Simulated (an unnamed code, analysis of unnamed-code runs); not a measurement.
# Calculated records

## C (Fd-3m):NVH (0), local modes and isotope shifts

The cell holds 64 atoms: 62 C, 1 N and 1 H. Its edges and angles: a = 7.121 Å, b = 7.121 Å, c = 7.121 Å, α = 90.0°, β = 90.0°, γ = 90.0°. It derives from C (space group Fd-3m). Nearest the centre at fractional (0.500, 0.500, 0.500): H64 at 0.60 Å, C23 at 1.65 Å, C38 at 1.67 Å, C60 at 1.67 Å, N16 at 1.69 Å, C34 at 2.46 Å, C57 at 2.46 Å, C51 at 2.51 Å.

| Property | Result |
| --- | --- |
| method | plane-wave PAW DFT, r2SCAN; finite-displacement force constants among the atoms nearest to a defect, the others at rest |
| program | unnamed code |
| settings | cutoff 500 eV, 1×1×1 k-mesh, smearing width 0.01 eV, host energy dense -251.556 eV/atom, host miss at planned k 0.0976322 eV/atom, planned k 1x1x1 Gamma-centred, sites displaced 11, cell from the host's, relaxed in a run of its own |
| cost | 1 run, 2 min in all on 4 threads of Arm Neoverse V2, shared host (the runs of this entry) |
| notes | One k-point samples the zone, so gaps and level spacings can miss the band edges. The program’s warnings: structure snapped to symmetry and xc grid below advised for finite displacements. Limits: harmonic modes at zero temperature, the far atoms held, one cell of 64 atoms sampled at the zone centre, and r2SCAN’s own bond lengths, which move frequencies by a few per cent. The run warns that the grid of the exchange–correlation energy is coarse for finite displacements. |
| atoms displaced | 11 |
| highest modes | 3380, 1436, 1342, 1341 cm⁻¹ |
| highest mode lies on | H64, share 0.93 |

The highest mode among the displaced atoms lies at 3380 cm⁻¹, with a share of 0.93 on H64. More than 3 % above the host's highest zone-centre mode (1299 cm⁻¹, from a linear-response run of the host's unit cell, which may be at another functional or a lower cutoff, so it is good to some per cent) lie 3380 cm⁻¹ (H64), 1436 cm⁻¹ (H64), 1342 cm⁻¹ (H64), 1341 cm⁻¹ (6 C atoms). A mode above the host's spectrum can't spread into the crystal, and holding atoms can only lower the highest mode, so that one is local unless the host has higher modes off the zone centre.

### C (Fd-3m):NVH (−1), local modes and isotope shifts

The cell holds 64 atoms: 62 C, 1 N and 1 H. Cell: a = 7.121 Å, b = 7.121 Å, c = 7.121 Å, α = 90.0°, β = 90.0°, γ = 90.0°. It derives from C (space group Fd-3m). Nearest the centre at fractional (0.500, 0.500, 0.500): H64 at 0.59 Å, C23 at 1.66 Å, C38 at 1.66 Å, C60 at 1.67 Å, N16 at 1.70 Å, C34 at 2.48 Å, C57 at 2.49 Å, C44 at 2.51 Å. The cell carries charge −1.

| Quantity | Value |
| --- | --- |
| method | plane-wave PAW DFT, r2SCAN; finite-displacement force constants among the atoms nearest to a defect, the others at rest |
| program | unnamed code |
| settings | cutoff 500 eV, 1×1×1 k-mesh, smearing width 0.01 eV, host energy dense -251.556 eV/atom, host miss at planned k 0.0976322 eV/atom, planned k 1x1x1 Gamma-centred, sites displaced 11, cell from the host's, relaxed in a run of its own |
| cost | 1 run, 10 min in all on 4 threads of Arm Neoverse V2, shared host (the runs of this entry) |
| notes | The cell carries charge −1 in a uniform background. The run is spin-polarised, with a total moment of 1.00 μB a cell (absolute 1.27). One k-point samples the zone, so gaps and level spacings can miss the band edges. The program’s warnings: locked moment state unchecked and xc grid below advised for finite displacements. Limits: harmonic modes at zero temperature, the far atoms held, one cell of 64 atoms sampled at the zone centre, and r2SCAN’s own bond lengths, which move frequencies by a few per cent. The run warns that the grid of the exchange–correlation energy is coarse for finite displacements. |
| atoms displaced | 11 |
| highest modes | 3213, 1369, 1345, 1308 cm⁻¹ |
| highest mode lies on | H64, share 0.93 |

The highest mode among the displaced atoms lies at 3213 cm⁻¹, with a share of 0.93 on H64. More than 3 % above the host's highest zone-centre mode (1299 cm⁻¹, from a linear-response run of the host's unit cell, which may be at another functional or a lower cutoff, so it is good to some per cent) lie 3213 cm⁻¹ (H64), 1369 cm⁻¹ (H64), 1345 cm⁻¹ (H64). A mode above the host's spectrum can't spread into the crystal, and holding atoms can only lower the highest mode, so that one is local unless the host has higher modes off the zone centre.

[Hosts, paths, dates, database ids (printed as entryN), source tags and the programs' standing remarks are cut or masked in the printed files.]
